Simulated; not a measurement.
# I(V) of Pb(100) / 6.0 Å vacuum / Pb(100), part 2 of 2

How does Pb(100) / 6.0 Å vacuum / Pb(100) conduct as the bias rises, and where does the voltage fall?

unnamed code; plane-wave DFT, PBE, PAW files; density and current solved under bias between two reservoirs (Landauer), atoms on ideal sites; PAW set soft_1 (the session's first sound run).

So far. Step 2 (Under bias): The biased cycles converged, and the potential of a lead differs from one period to the next by at most 73 meV, more than the few hundredths of an eV wanted.

**4. The same junction, with changed settings: accuracy = "medium" and hamiltonian.dispersion = "d3bj"**

A repeat with a changed input, to see how far the result depends on it.

This step: plane-wave DFT, PBE, PAW files; density and current solved under bias between two reservoirs (Landauer), atoms on ideal sites; changed: accuracy = "medium", hamiltonian.dispersion = "d3bj"; PAW set soft_1.

File input.yaml:

```yaml
crystal:
  lattice:
    - [3.5007442523, 0.0, 0.0]
    - [0.0, 3.5007442523, 0.0]
    - [0.0, 0.0, 64.5572]
  atoms:
    - { symbol: Pb, position: [0.0, 0.0, 0.1084309728] }
    - { symbol: Pb, position: [0.5, 0.5, 0.1467752629] }
    - { symbol: Pb, position: [0.0, 0.0, 0.1851195529] }
    - { symbol: Pb, position: [0.5, 0.5, 0.2234638429] }
    - { symbol: Pb, position: [0.0, 0.0, 0.2618081329] }
    - { symbol: Pb, position: [0.5, 0.5, 0.300152423] }
    - { symbol: Pb, position: [0.0, 0.0, 0.338496713] }
    - { symbol: Pb, position: [0.5, 0.5, 0.376841003] }
    - { symbol: Pb, position: [0.0, 0.0, 0.415185293] }
    - { symbol: Pb, position: [0.5, 0.5, 0.4535295831] }
    - { symbol: Pb, position: [0.5, 0.5, 0.5464704169] }
    - { symbol: Pb, position: [0.0, 0.0, 0.584814707] }
    - { symbol: Pb, position: [0.5, 0.5, 0.623158997] }
    - { symbol: Pb, position: [0.0, 0.0, 0.661503287] }
    - { symbol: Pb, position: [0.5, 0.5, 0.699847577] }
    - { symbol: Pb, position: [0.0, 0.0, 0.7381918671] }
    - { symbol: Pb, position: [0.5, 0.5, 0.7765361571] }
    - { symbol: Pb, position: [0.0, 0.0, 0.8148804471] }
    - { symbol: Pb, position: [0.5, 0.5, 0.8532247371] }
    - { symbol: Pb, position: [0.0, 0.0, 0.8915690272] }
kpoints:
  mp_grid: { grid: [6, 6, 1] }
hamiltonian:
  xc: pbe
  dispersion: d3bj
  pseudopotentials: { kind: paw, paw: { folder: soft_1 } }
scf:
  occupations: { method: fermi_dirac, width: 0.1 }
  max_iter: 80
output:
  current_voltage:
    leads: [[4, 6], [14, 16]]
    bias: [0.3, 0.6, 1.0, 1.5, 2.0]
    kmesh: [12, 12]
    de: 0.036
    electrode_ends: [9, 10]
  write_potential: true
  write_density: true
  volumetric_format: npy
accuracy: medium
```

On the command line:

```sh
> dft run input.yaml --threads 4 --pin off --max-ram 15360MiB --backend cpu --events-out ev --progress --plain --runs-dir out
```

Numbers of over 12 decimals in the logs are rounded to 6 here.

The program printed:

```text
[...]
Crystal: 20 atoms, lattice volume = 791.162 Å³
Basis set: ecut = 420 eV, 15371 PW (Γ)
Bands: 168, of which v1, the nominal top of the filled ones, is band 140 counted from 1 (139 counted from 0)
Symmetry: 16 space group operations
[...]
k-points: 10 of 36
[...]
SCF iter   8: F=-238182.542844 eV  HF=-238182.542844 eV  |F-HF|=5.68e-8  |Δ(HF+E_count)|=   1.51e-7  Δρ=1.86e-6  dr2=8.75e-8  ethr=3.57e-11  ⟨swp⟩=8.6  Hψ=6933  notcnv=0
WARN: dispersion: an atom stands within reach of a switch of its C6 between two reference coordination numbers of its element: through that C6 alone, e_disp changes by 0.025 eV or more while the distances to its neighbours run over a stretch of 0.05 Å that contains this geometry (sites counted from 0 in the run's list of atoms or, in a supercell that it derives, in that cell's: here a list of 20) — site 9 (Pb): coordination number 3.757 (about 3.30 to 4.21 with every neighbour 0.05 Å farther or nearer), switch near 3.409 between the references 3.910 (weight 0.94) and 2.908 (weight 0.06), e_disp changing by some 0.03 eV; [rest of the remark cut]
SCF 1 converged in 8 iterations: F = -238182.542844 eV  dr2 = 8.75e-8
[...]
bias +0 V, iteration  1: dr2 7.35e-3 eV, mean Fermi level 7.7806 eV
bias +0 V, iteration  2: dr2 3.42e-4 eV, mean Fermi level 7.7825 eV
bias +0 V, iteration  3: dr2 1.66e-4 eV, mean Fermi level 7.7823 eV
bias +0 V, iteration  4: dr2 4.88e-6 eV, mean Fermi level 7.7825 eV
bias +0 V, iteration  5: dr2 3.49e-7 eV, mean Fermi level 7.7825 eV
bias +0 V, iteration  6: dr2 2.76e-8 eV, mean Fermi level 7.7825 eV
bias +0.3 V, iteration  1: dr2 6.14e1 eV, mean Fermi level 7.7746 eV
bias +0.3 V, iteration  2: dr2 4.18e0 eV, mean Fermi level 7.7811 eV
bias +0.3 V, iteration  3: dr2 6.72e-3 eV, mean Fermi level 7.7829 eV
bias +0.3 V, iteration  4: dr2 8.28e-5 eV, mean Fermi level 7.7827 eV
bias +0.3 V, iteration  5: dr2 7.51e-6 eV, mean Fermi level 7.7827 eV
bias +0.3 V, iteration  6: dr2 2.40e-6 eV, mean Fermi level 7.7827 eV
bias +0.3 V, iteration  7: dr2 2.85e-7 eV, mean Fermi level 7.7827 eV
bias +0.3 V, iteration  8: dr2 1.66e-8 eV, mean Fermi level 7.7827 eV
bias +0.6 V, iteration  1: dr2 2.18e-4 eV, mean Fermi level 7.7829 eV
bias +0.6 V, iteration  2: dr2 6.34e-6 eV, mean Fermi level 7.7823 eV
bias +0.6 V, iteration  3: dr2 1.42e-6 eV, mean Fermi level 7.7820 eV
bias +0.6 V, iteration  4: dr2 1.89e-7 eV, mean Fermi level 7.7818 eV
bias +0.6 V, iteration  5: dr2 1.20e-8 eV, mean Fermi level 7.7818 eV
bias +1 V, iteration  1: dr2 2.18e-4 eV, mean Fermi level 7.7811 eV
bias +1 V, iteration  2: dr2 5.38e-6 eV, mean Fermi level 7.7809 eV
bias +1 V, iteration  3: dr2 2.18e-6 eV, mean Fermi level 7.7806 eV
bias +1 V, iteration  4: dr2 5.10e-7 eV, mean Fermi level 7.7805 eV
bias +1 V, iteration  5: dr2 2.95e-8 eV, mean Fermi level 7.7804 eV
bias +1.5 V, iteration  1: dr2 2.31e-4 eV, mean Fermi level 7.7793 eV
bias +1.5 V, iteration  2: dr2 3.79e-5 eV, mean Fermi level 7.7803 eV
bias +1.5 V, iteration  3: dr2 2.44e-5 eV, mean Fermi level 7.7805 eV
bias +1.5 V, iteration  4: dr2 5.53e-6 eV, mean Fermi level 7.7806 eV
bias +1.5 V, iteration  5: dr2 3.19e-7 eV, mean Fermi level 7.7807 eV
bias +1.5 V, iteration  6: dr2 1.29e-8 eV, mean Fermi level 7.7807 eV
bias +2 V, iteration  1: dr2 2.11e-4 eV, mean Fermi level 7.7803 eV
bias +2 V, iteration  2: dr2 1.06e-5 eV, mean Fermi level 7.7797 eV
bias +2 V, iteration  3: dr2 4.39e-6 eV, mean Fermi level 7.7794 eV
bias +2 V, iteration  4: dr2 5.58e-7 eV, mean Fermi level 7.7793 eV
bias +2 V, iteration  5: dr2 7.67e-8 eV, mean Fermi level 7.7793 eV
transmission: 100 of 980 steps passed
transmission: 197 of 980 steps passed
[...]
transmission: 1064 of 1064 steps passed
[...]
SCF converged after 8 iterations
Free energy (F): -238182.542844 eV
[...]
Internal energy: -238182.077837 eV  (E = F + TS)
E sigma→0 (E₀):  -238182.310340 eV
Entropy (-TS):   -0.465008 eV (-23.250 meV/atom)
Fermi energy:    7.779904 eV
[...]
--- Band table (eV; the first three rows and the last of 10) ---
  k-point 0: bands = [... 136 lower, 10.0077, 10.0077, 10.0079, 10.0079, 10.3721, 10.3721, 10.3726, 10.3726, ... 24 higher]
  k-point 1: bands = [... 136 lower, 8.6139, 8.6676, 9.0792, 9.1325, 9.4224, 9.5050, 10.0465, 10.1150, ... 24 higher]
  k-point 2: bands = [... 136 lower, 7.0837, 7.0927, 7.3375, 7.3855, 7.9886, 8.0095, 8.4020, 8.4552, ... 24 higher]
  k-point 9: bands = [... 136 lower, 6.0948, 6.0948, 6.0969, 6.0969, 6.7610, 6.7610, 6.7641, 6.7641, ... 24 higher]
--- Current–voltage curve ---
[...]
electrodes : end at 29.28 and 35.28 Å
  density    : 219 bands, filled at a thermal energy of 1.000e-1 eV; current at 300 K
[...]
At 0 V the conductance is 2.5612e-6 S, 2.0899e13 S/m².
```

Wall time 24 min (4 threads of Arm Neoverse V1, shared host); peak memory 4.5 GiB; 83 min of CPU time.

This step gave:

| Property | Result |
| --- | --- |
| free energy | -238182.5428 eV |
| energy at zero smearing | -238182.3103 eV |

Cell area 12.255 Å². The current through one cell, I by bias:

```tsv
bias (V)	current through one cell, I (μA)
0.000	0
0.300	0.753
0.600	1.47
1.000	2.36
1.500	3.59
2.000	4.97
```

Curves for up to five of the biases; the window between the two Fermi levels is ±V/2. Table of transmission per spin, zone mean by energy, zero at the mean Fermi level; read off at these points:

```tsv
energy (eV)	0 V	0.3 V	0.6 V	1.5 V	2 V
-1.20	-	-	-	-	0.0126
-1.00	-	-	-	0.0179	0.0177
-0.80	-	-	-	0.0190	0.0189
-0.60	-	-	-	0.0177	0.0206
-0.40	-	0.0288	0.0238	0.0214	0.0216
-0.20	0.0307	0.0303	0.0295	0.0253	0.0248
0.00	0.0323	0.0318	0.0317	0.0299	0.0286
0.11	0.0389	0.0341	0.0326	0.0326	0.0311
0.20	0.0381	0.0363	0.0333	0.0355	0.0331
0.40	-	0.0463	0.0560	0.0404	0.0408
0.60	-	-	-	0.0429	0.0471
0.80	-	-	-	0.0503	0.0506
1.00	-	-	-	0.0603	0.0549
1.20	-	-	-	-	0.0666
```

Open channels of the leads at 0 V, zone mean against energy, zero at the Fermi level:

```tsv
energy (eV)	channels left	channels right
-0.288	1.49	1.49
-0.252	1.49	1.49
-0.216	1.49	1.49
-0.180	1.49	1.49
-0.144	1.52	1.52
-0.108	1.60	1.60
-0.072	1.58	1.58
-0.036	1.58	1.58
0.000	1.58	1.58
0.036	1.58	1.58
0.072	1.52	1.52
0.108	1.52	1.52
0.144	1.52	1.52
0.180	1.53	1.53
0.216	1.56	1.56
0.252	1.56	1.56
0.288	1.56	1.56
```

Table of Hartree potential energy less that at 0 V, planar mean by z:

```tsv
z (Å)	0.3 V (eV)	0.6 V (eV)	1 V (eV)	1.5 V (eV)	2 V (eV)
0	-0.00226	0.0019	0.0054	-0.00263	-0.00137
5	0.135	0.272	0.454	0.678	0.904
10	0.149	0.297	0.495	0.743	0.990
15	0.149	0.298	0.495	0.744	0.991
20	0.149	0.296	0.493	0.740	0.986
25	0.147	0.294	0.490	0.736	0.980
30	0.148	0.297	0.495	0.745	0.993
35	-0.151	-0.303	-0.507	-0.760	-1.01
40	-0.148	-0.297	-0.496	-0.742	-0.991
45	-0.145	-0.291	-0.485	-0.729	-0.975
50	-0.150	-0.300	-0.501	-0.751	-1.00
55	-0.148	-0.299	-0.500	-0.747	-0.995
60	-0.129	-0.253	-0.417	-0.634	-0.844
```

The conductance at 0 V is unchanged within 0.05 %.

**5. What came out**

```json
{"conductance at 0 V": "2.1e13 S/m²", "current density at 0.3 V": "6.14e12 A/m²", "current density at 0.6 V": "1.20e13 A/m²", "current density at 1 V": "1.93e13 A/m²", "current density at 1.5 V": "2.93e13 A/m²", "current density at 2 V": "4.06e13 A/m²", "voltage drop at 2 V": "1.97 V"}
```

**Reading.** The junction passes 4.1e13 A/m² at 2 V and has a conductance of 2.1e13 S/m² at 0 V. With 0.033 G0 per surface cell the junction is in the tunnelling regime. 98.7 % of the bias falls between the cuts in the two leads at 2 V, the rest at the reservoirs. I/V changes by a factor of 0.99 from 0.3 to 2 V: the curve is close to ohmic. At such a bias the atoms are still frozen at their places and the functional is that of the ground state; both are approximations. The leads' potential fails to repeat by up to 73 meV, more than the few hundredths of an eV wanted. On every other k-point the current differs by up to 12 % (at 0.3 V), so the mesh isn't converged. Spin-orbit coupling is left out, which matters for Pb.

[Logs are printed without paths, hosts, clocks, repeated set-up lines and the standing remarks that a program may print on its own settings, such as how far it seeks lower states.]

[Hosts, paths, dates, database ids (printed as entryN), source tags and the programs' standing remarks are cut or masked in the printed files.]
